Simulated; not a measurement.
# Lattice dynamics of SnGe (model cell, started as wurtzite), part 2 of 3

Aim: the vibrations of SnGe (model cell, started as wurtzite), their spectra, and whether the structure is stable.

DFT LDA, scalar-relativistic, plane waves, PAW; PAW set soft_1.

So far. Step 3 (Relaxing to small forces for the phonons): The largest force component left is 4.6e-4 meV/Å and the pressure is 0.000 GPa, within the tolerances set. The cell now holds 27.71 Å³/atom. The relaxed cell has a = 4.268, c = 7.027 Å (conventional setting).

The structure was built from a prototype and need not be the compound's stable phase.

### Step 4. Zone-centre response

The zone centre comes first: it holds the modes that light can see, as far as symmetry allows. No field response is asked, since the mesh shows no gap.

File input.yaml:

```yaml
crystal:
  lattice:
    - [4.2675118304, -2.9397e-06, 0.0]
    - [-2.1337533693, 3.6957751259, 0.0]
    - [0.0, 0.0, 7.0268211067]
  atoms:
    - { symbol: Ge, position: [0.3333333333, 0.6666666667, 0.0002850668] }
    - { symbol: Ge, position: [0.6666666667, 0.3333333333, 0.5002850668] }
    - { symbol: Sn, position: [0.3333333333, 0.6666666667, 0.3747149332] }
    - { symbol: Sn, position: [0.6666666667, 0.3333333333, 0.8747149332] }
kpoints:
  mp_grid: { grid: [12, 12, 6] }
hamiltonian:
  xc: lda
  pseudopotentials: { kind: paw, paw: { folder: soft_1 }, xc_functional: pbe }
scf:
  occupations: { method: methfessel_paxton, width: 0.2 }
output:
  eigenvalues: true
phonons:
  method: dfpt
```

Command:

```console
dft run input.yaml --threads 4 --pin off --max-ram 10240MiB --backend cpu --events-out ev --progress --plain --runs-dir out
```

Numbers of over 12 decimals in the logs are rounded to 6 here.

Log:

```text
[...]
Crystal: 4 atoms, lattice volume = 110.825 Å³
Basis set: ecut = 420 eV, 2177 PW (Γ), exchange–correlation on 60×60×96 points (8 copies of the dense FFT grid, shifted against one another)
Bands: 34, of which v1, the nominal top of the filled ones, is band 28 counted from 1 (27 counted from 0)
Symmetry: 12 space group operations
k-points: 242 of 864 (irreducible under 2 space group operations, time reversal used)
[...]
SCF iter   1: F=—  HF=-20190.746092 eV  |F-HF|=—  |Δ(HF+E_count)|=         —  Δρ=2.87e-2  dr2=1.08e0  ethr=3.10e-3  ⟨swp⟩=6.1  Hψ=35656  notcnv=0
[...]
SCF iter  10: F=-20190.413702 eV  HF=-20190.413702 eV  |F-HF|=7.28e-12  |Δ(HF+E_count)|=  1.46e-11  S|Δr|=    0.00e0  Δρ=6.28e-8  dr2=4.38e-12  ethr=1.00e-12  ⟨swp⟩=10.7  Hψ=46598  notcnv=0
SCF 1 converged in 10 iterations: F = -20190.413702 eV  dr2 = 4.38e-12
[...]
DFPT response loops at Γ: preconditioner auto → Kerker (q_TF=auto, 2.435 Å⁻¹) (partly filled bands, converged f_vac=0.067); β = 1.00, the filter's whole step (`scf.mixing.beta` (0.50) is not read by the response loops under this deck's `scf.mixing.preconditioner`; to damp them name `kerker` or `kerker_dos`, under which they read `scf.mixing.beta`, and type it under 1.00, their step now; both keys bind the ground state too); Broyden in place of MSR1
SCF converged after 10 iterations
[...]
Free energy (F): -20190.413702 eV
[...]
Internal energy: -20190.414611 eV  (E = F + TS)
E sigma→0 (E₀):  -20190.413930 eV
Entropy (-TS):   0.000909 eV (0.227 meV/atom)
Fermi energy:    8.194478 eV
[...]
--- Band table (eV; the first three rows and the last of 242) ---
  k-point 0: bands = [... 24 lower, 6.8413, 7.5597, 7.8955, 8.0807, 8.3013, 8.3013, 10.3433, 10.3433, ... 2 higher]
  k-point 1: bands = [... 24 lower, 6.9096, 6.9096, 7.9748, 8.1430, 8.1430, 8.8974, 10.5013, 10.5013, ... 2 higher]
  k-point 2: bands = [... 24 lower, 7.1083, 7.1083, 7.7921, 7.7921, 8.2087, 8.9701, 10.8717, 10.8717, ... 2 higher]
  k-point 241: bands = [... 24 lower, 4.8019, 4.8019, 6.1121, 6.1121, 9.5182, 9.5182, 11.9683, 11.9683, ... 2 higher]
--- Phonons (Γ-DFPT): 4 representative perturbations + reference, on 242 of 864 k-points (Σ response iterations 12) ---
  k mesh reduced under 2 symmetry operations, with k and −k counted as one. Each operation leaves every solved perturbation unchanged. A smaller set is not used because it would not reduce the number of displacements times k-points to solve
  ASR residual: 8.090e-5 → 0.000e0 eV/Å²; symmetrization residual: 1.946e-4 eV/Å²
  ASR residual per site (eV/Å²): 8.09e-5 8.09e-5 6.14e-5 6.14e-5
  Γ frequencies (cm⁻¹): 0.00 0.00 0.00 36.97 36.97 158.17 207.64 227.19 227.19 236.20 237.01 237.01
  non-analytic LO–TO correction: not included (Born effective charges unavailable; polar crystals: no LO–TO splitting at Γ)
```

The job ended after 37 s (4 threads of AMD EPYC 9R45 (Zen 5), shared host; peak memory 3 GiB; 2.3 min of CPU time).

This step gave:

```
sum-rule residual before enforcement                    : 8.09e-5 eV/Å²
point group                                             : 6mm
highest optical mode at the zone centre (no LO-TO term) : 237.0 cm⁻¹
lowest optical zone-centre mode                         : 36.97 cm⁻¹
```

Patterns of degenerate modes are one choice out of their space. The modes at Γ (shares of kinetic energy by element, %):

| mode | frequency (cm⁻¹) | symmetry | Ge % | Sn % |
| --- | --- | --- | --- | --- |
| 1 | 0.0 | acoustic | 38 | 62 |
| 2 | 0.0 | acoustic | 38 | 62 |
| 3 | 0.0 | acoustic | 38 | 62 |
| 4 | 37.0 | E2 | 38 | 62 |
| 5 | 37.0 | E2 | 38 | 62 |
| 6 | 158.2 | B1 | 9 | 91 |
| 7 | 207.6 | B1 | 91 | 9 |
| 8 | 227.2 | E2 | 62 | 38 |
| 9 | 227.2 | E2 | 62 | 38 |
| 10 | 236.2 | A1 | 62 | 38 |
| 11 | 237.0 | E1 | 62 | 38 |
| 12 | 237.0 | E1 | 62 | 38 |

Displacements in mode 4 (37.0 cm⁻¹), the largest set to 1:
```
Ge1 -0.65 -0.99  0.00
Ge2  0.65  0.99  0.00
Sn3  0.65  1.00  0.00
Sn4 -0.65 -1.00  0.00
```

Displacements in mode 12 (237.0 cm⁻¹), the largest set to 1:
```
Ge1  1.00  0.49  0.00
Ge2  1.00  0.49  0.00
Sn3 -0.61 -0.30  0.00
Sn4 -0.61 -0.30  0.00
```

Before it was imposed, the acoustic sum rule was missed by 8.1e-5 eV/Å². Small misses are needed for a sound result but don't prove that mesh and cutoff are converged. The lowest optical mode is real, 37.0 cm⁻¹.

### Step 5. Phonons on a q mesh

Stability and thermal properties need the whole zone. Linear response on a 3×3×2 q mesh gives force constants as far as a supercell of that size would.

input.yaml: that of step 4 with these lines changed.

```diff
@@ -21 +21,9 @@
   method: dfpt
+  qmesh: [3, 3, 2]
+  temperatures: { t_max: 1000, t_step: 50 }
+  qpath:
+    path:
+      - [[0.0, 0.0, 0.0], [0.5, 0.0, 0.0], [0.33333333, 0.33333333, 0.0], [0.0, 0.0, 0.0], [0.0, 0.0, 0.5], [0.5, 0.0, 0.5], [0.33333333, 0.33333333, 0.5], [0.0, 0.0, 0.5]]
+      - [[0.5, 0.0, 0.5], [0.5, 0.0, 0.0]]
+      - [[0.33333333, 0.33333333, 0.5], [0.33333333, 0.33333333, 0.0]]
+    npoints: 10
```

Log:

```text
Warning: phonons: the dynamical matrix that this run interpolates holds no multipole term above the dipole-dipole one, and a site of this crystal is no centre of inversion, so its interpolated transverse optical and acoustic branches and sound speeds can stay off near Gamma, and the density of states and the thermodynamics with them. What a run solves at a wave vector of phonons.qpoints, Gamma apart, where the deck admits one, is free of this, and under fd what a larger phonons.supercell samples
[...]
Crystal: 4 atoms, lattice volume = 110.825 Å³
Basis set: ecut = 420 eV, 2177 PW (Γ), exchange–correlation on 60×60×96 points (8 copies of the dense FFT grid, shifted against one another)
Bands: 34, of which v1, the nominal top of the filled ones, is band 28 counted from 1 (27 counted from 0)
Symmetry: 12 space group operations
k-points: 76 of 864 (time reversal used)
[...]
SCF iter   1: F=—  HF=-20190.746090 eV  |F-HF|=—  |Δ(HF+E_count)|=         —  Δρ=2.87e-2  dr2=1.08e0  ethr=3.10e-3  ⟨swp⟩=6.1  Hψ=11189  notcnv=0
[...]
SCF iter  10: F=-20190.413702 eV  HF=-20190.413702 eV  |F-HF|=3.64e-12  |Δ(HF+E_count)|=  2.55e-11  S|Δr|=    0.00e0  Δρ=6.29e-8  dr2=4.41e-12  ethr=1.00e-12  ⟨swp⟩=10.3  Hψ=14387  notcnv=0
SCF 1 converged in 10 iterations: F = -20190.413702 eV  dr2 = 4.41e-12
[...]
SCF iter   7: F=-20190.413702 eV  HF=-20190.413702 eV  |F-HF|=7.28e-12  |Δ(HF+E_count)|=  7.28e-12  S|Δr|=    0.00e0  Δρ=5.16e-8  dr2=1.66e-12  ethr=1.00e-12  ⟨swp⟩=2.1  Hψ=5182  notcnv=0
SCF 2 converged in 7 iterations: F = -20190.413702 eV  dr2 = 1.66e-12
[...]
phonons: the bands overlap, so this run is a metal and interpolates without the dipole-dipole term. If the crystal is really an insulator or semiconductor, its LO-TO splitting is missing
NSCF: frozen V_eff on 76 k-points
[...]
DFPT response loops at q = (0, 0, 0) (fractional): preconditioner auto → Kerker (q_TF=auto, 2.435 Å⁻¹) (partly filled bands, converged f_vac=0.067); β = 1.00, the filter's whole step (`scf.mixing.beta` (0.50) is not read by the response loops under this deck's `scf.mixing.preconditioner`; to damp them name `kerker` or `kerker_dos`, under which they read `scf.mixing.beta`, and type it under 1.00, their step now; both keys bind the ground state too); Broyden in place of MSR1
[...]
SCF converged after 10 iterations
[...]
Free energy (F): -20190.413702 eV
[...]
Internal energy: -20190.414611 eV  (E = F + TS)
E sigma→0 (E₀):  -20190.413930 eV
Entropy (-TS):   0.000909 eV (0.227 meV/atom)
Fermi energy:    8.194478 eV
[...]
--- Band table (eV; the first three rows and the last of 76) ---
  k-point 0: bands = [... 24 lower, 6.8413, 7.5597, 7.8955, 8.0807, 8.3013, 8.3013, 10.3433, 10.3433, ... 2 higher]
  k-point 1: bands = [... 24 lower, 6.9096, 6.9096, 7.9748, 8.1430, 8.1430, 8.8974, 10.5013, 10.5013, ... 2 higher]
  k-point 2: bands = [... 24 lower, 7.1083, 7.1083, 7.7921, 7.7921, 8.2087, 8.9701, 10.8717, 10.8717, ... 2 higher]
  k-point 75: bands = [... 24 lower, 4.3291, 4.3291, 6.3455, 6.3455, 9.2692, 9.2692, 11.9262, 11.9262, ... 2 higher]
--- Phonons (Γ-DFPT): 4 representative perturbations + reference (Σ response iterations 13) ---
  ASR residual: 5.051e-5 → 0.000e0 eV/Å²; symmetrization residual: 1.121e-5 eV/Å²
  ASR residual per site (eV/Å²): 1.37e-5 1.37e-5 5.05e-5 5.05e-5
[...]
--- Phonons (arbitrary-q DFPT): 6 irreducible q on the 3×3×2 mesh ---
  q = [0.0000, 0.0000, 0.0000] (star 1, of the zone-centre solve; hermiticity 1.07e-6, symmetrization 5.36e-7): -0.00 -0.00 0.00 36.97 36.97 158.17 207.64 227.19 227.19 236.20 237.01 237.01
  q = [0.0000, 0.0000, -0.5000] (star 1, 4 solved perturbations in 1072 linear systems a pass and spin channel, the states on 436 of 864 k-point pairs; hermiticity 1.23e-5, symmetrization 2.36e-6): 36.56 36.56 36.56 36.56 102.65 102.65 225.99 225.99 232.29 232.29 232.29 232.29
[...]
sum rule: each row above includes the acoustic sum rule's correction from the zone centre's row sums; it moved no ω² by more than (0.34 cm⁻¹)²
  mesh force constants: q→R imaginary residual 1.25e-16; ASR residual 5.051e-5 → 0.000e0 eV/Å²; symmetrization residual 7.105e-15 eV/Å²
  interpolated dispersion: 93 rows × 12 modes
  density of states and harmonic sums: on the 18×18×10 q-mesh, interpolated from the force constants of a 3×3×2 supercell (no non-analytic term)
  largest difference from the sums on the solved wave vectors: F 3.95e-2 eV, S 5.38e-5 and C_V 1.43e-5 eV/K
  zero-point energy: 0.112054 eV/cell   skipped modes (ω ≤ 0): 3   left out of the sums: 7.72e-5 of the cell's modes: C_V's classical limit lies that fraction below 3 k_B per atom; for a crystal, a wire or a layer, F and S can be off by more, and a phonons.interpolated_qmesh denser along its periods is the remedy for the sampling
```

It took 13 min on 4 threads; peak memory 5.9 GiB.

This step gave:

| Quantity | Value |
| --- | --- |
| sum-rule residual before enforcement | 5.05e-5 eV/Å² |
| lowest frequency on the path | 0 cm⁻¹ |
| highest frequency on the path or at a solved wavevector | 237.0 cm⁻¹ |
| mean frequency | 150.6 cm⁻¹ |
| Debye temperature (second moment) | 313 K |
| logarithmic mean frequency | 126.3 cm⁻¹ |
| lowest mode on the q mesh (acoustic modes at Γ apart) | 36.56 cm⁻¹ |
| zero-point energy per atom | 28.01 meV |
| heat capacity at 300 K | 23.65 J/(mol atoms K) |
| vibrational entropy at 300 K | 38.12 J/(mol atoms K) |
| edges of the widest gap between branches, on path and mesh | 158.2, 182.6 cm⁻¹ |

Frequencies (cm⁻¹) solved at each irreducible wavevector; negative means imaginary. Frequencies by wavevector, by row:

| q in reciprocal lattice units | star | mode 1 | mode 2 | mode 3 | mode 4 | mode 10 | mode 11 | mode 12 |
| --- | --- | --- | --- | --- | --- | --- | --- | --- |
| 0 0 0 | 1 | 0 | 0 | 0 | 37 | 236.2 | 237 | 237 |
| 0 0 -0.5 | 1 | 36.6 | 36.6 | 36.6 | 36.6 | 232.3 | 232.3 | 232.3 |
| 0 0.3333 0 | 6 | 39.4 | 49.2 | 55.6 | 77.6 | 227.5 | 231.2 | 234.5 |
| 0 0.3333 -0.5 | 6 | 50.1 | 50.1 | 57.3 | 57.3 | 224.8 | 228.9 | 228.9 |
| 0.3333 0.3333 0 | 2 | 73 | 73.2 | 73.2 | 75.4 | 226.1 | 226.1 | 234.9 |
| 0.3333 0.3333 -0.5 | 2 | 47.6 | 47.6 | 77.5 | 77.5 | 223.7 | 226.9 | 226.9 |

Interpolated from a 3×3×2 q mesh. Phonon branches along the path, in cm⁻¹:

| point | branch 1 | branch 2 | branch 3 | branch 4 | branch 9 | branch 10 | branch 11 | branch 12 |
| --- | --- | --- | --- | --- | --- | --- | --- | --- |
| Γ | 0 | 0 | 0 | 37 | 227 | 236 | 237 | 237 |
| halfway | 38 | 46 | 50 | 76 | 227 | 230 | 233 | 235 |
| M | 35 | 44 | 66 | 67 | 222 | 225 | 230 | 233 |
| halfway | 56 | 61 | 69 | 71 | 224 | 225 | 230 | 233 |
| K | 73 | 73 | 73 | 75 | 226 | 226 | 226 | 235 |
| halfway | 49 | 51 | 58 | 76 | 225 | 231 | 232 | 234 |
| Γ | 0 | 0 | 0 | 37 | 227 | 236 | 237 | 237 |
| halfway | 23 | 23 | 39 | 39 | 229 | 234 | 236 | 236 |
| A | 37 | 37 | 37 | 37 | 232 | 232 | 232 | 232 |
| halfway | 51 | 51 | 63 | 63 | 227 | 227 | 231 | 231 |
| L | 44 | 44 | 47 | 47 | 223 | 223 | 226 | 226 |
| halfway | 46 | 46 | 64 | 64 | 224 | 224 | 226 | 226 |
| H | 48 | 48 | 78 | 78 | 224 | 224 | 227 | 227 |
| halfway | 59 | 59 | 60 | 60 | 226 | 226 | 230 | 230 |
| A | 37 | 37 | 37 | 37 | 232 | 232 | 232 | 232 |
| jump to L | 44 | 44 | 47 | 47 | 223 | 223 | 226 | 226 |
| halfway | 38 | 45 | 56 | 57 | 222 | 225 | 227 | 231 |
| M | 35 | 44 | 66 | 67 | 222 | 225 | 230 | 233 |
| jump to H | 48 | 48 | 78 | 78 | 224 | 224 | 227 | 227 |
| halfway | 60 | 60 | 75 | 77 | 225 | 225 | 225 | 232 |
| K | 73 | 73 | 73 | 75 | 226 | 226 | 226 | 235 |

The phonon density of states has structure finer than the step of the table below, so its rows give means over 10 cm⁻¹, whole bins alone (the curve runs from 1 to 237 cm⁻¹). Peaks (cm⁻¹: height): 51.0: 0.189, 147.0: 0.0820, 225.0: 0.444.

Tetrahedra on a 18×18×10 mesh, mean over bins of 2 cm-1. Interpolated from a 3×3×2 q mesh. Table of phonon density of states by wavenumber; means over each step:

| wavenumber (cm⁻¹) | phonon density of states (1/cm⁻¹/cell) |
| --- | --- |
| 10 | 5.7e-4 |
| 20 | 0.00291 |
| 30 | 0.00862 |
| 40 | 0.0445 |
| 50 | 0.150 |
| 60 | 0.108 |
| 70 | 0.0839 |
| 80 | 0.0145 |
| 90 | 0.00606 |
| 100 | 0.00848 |
| 110 | 0.0121 |
| 120 | 0.0180 |
| 130 | 0.0295 |
| 140 | 0.0434 |
| 150 | 0.0657 |
| 160 | 0.00457 |
| 170 | 0 |
| 180 | 0.00318 |
| 190 | 0.0472 |
| 200 | 0.0602 |
| 210 | 0.0420 |
| 220 | 0.126 |
| 230 | 0.311 |

The partial phonon density of states has structure finer than the step of the table below, so its rows give means over 10 cm⁻¹, whole bins alone (the curve runs from -10 to 254 cm⁻¹). Peaks (cm⁻¹: height): Ge 51.5: 0.0636, 199.3: 0.0545, 225.9: 0.237; Sn 51.5: 0.112, 147.8: 0.0677, 225.9: 0.129.

Phonopy on the run's constants, 15x15x9 mesh, Gaussian sigma 2.0 cm-1. Interpolated from a 3×3×2 q mesh. The partial phonon density of states by wavenumber; means over each step; values in 1/cm⁻¹/cell:

| wavenumber (cm⁻¹) | Ge | Sn |
| --- | --- | --- |
| 0 | 5.6e-5 | 9.0e-5 |
| 10 | 2.7e-4 | 4.4e-4 |
| 20 | 0.00112 | 0.00185 |
| 30 | 0.00356 | 0.00592 |
| 40 | 0.0179 | 0.0304 |
| 50 | 0.0520 | 0.0916 |
| 60 | 0.0376 | 0.0685 |
| 70 | 0.0286 | 0.0538 |
| 80 | 0.00641 | 0.0122 |
| 90 | 0.00216 | 0.00409 |
| 100 | 0.00288 | 0.00568 |
| 110 | 0.00405 | 0.00869 |
| 120 | 0.00487 | 0.0117 |
| 130 | 0.00752 | 0.0221 |
| 140 | 0.00766 | 0.0365 |
| 150 | 0.00557 | 0.0568 |
| 160 | 5.9e-4 | 0.00697 |
| 170 | 0 | 5.5e-7 |
| 180 | 0.00496 | 2.5e-4 |
| 190 | 0.0420 | 0.00393 |
| 200 | 0.0481 | 0.00978 |
| 210 | 0.0318 | 0.0110 |
| 220 | 0.0855 | 0.0454 |
| 230 | 0.189 | 0.104 |
| 240 | 0.0155 | 0.00870 |

Harmonic thermodynamic functions per atom, from the density of states. Interpolated from a 3×3×2 q mesh. Thermodynamic functions, by row:

| T (K) | F_vib (meV/atom) | S (J/mol-atom/K) | C_V (J/mol-atom/K) |
| --- | --- | --- | --- |
| 0 | 28.01 | 0 | 0 |
| 50 | 26.88 | 6.175 | 9.1 |
| 100 | 21.35 | 15.05 | 16.71 |
| 200 | -1.86 | 28.79 | 22.2 |
| 300 | -36.81 | 38.12 | 23.65 |
| 400 | -80.04 | 45.01 | 24.2 |
| 500 | -129.6 | 50.44 | 24.46 |
| 600 | -184.3 | 54.91 | 24.61 |
| 700 | -243.2 | 58.71 | 24.69 |
| 800 | -305.8 | 62.01 | 24.75 |
| 900 | -371.6 | 64.93 | 24.79 |
| 1000 | -440.3 | 67.54 | 24.82 |

[end of part 2 of 3]

[Logs are printed without paths, hosts, clocks, repeated set-up lines and the standing remarks that a program may print on its own settings, such as how far it seeks lower states.]

[Hosts, paths, dates, database ids (printed as entryN), source tags and the programs' standing remarks are cut or masked in the printed files.]
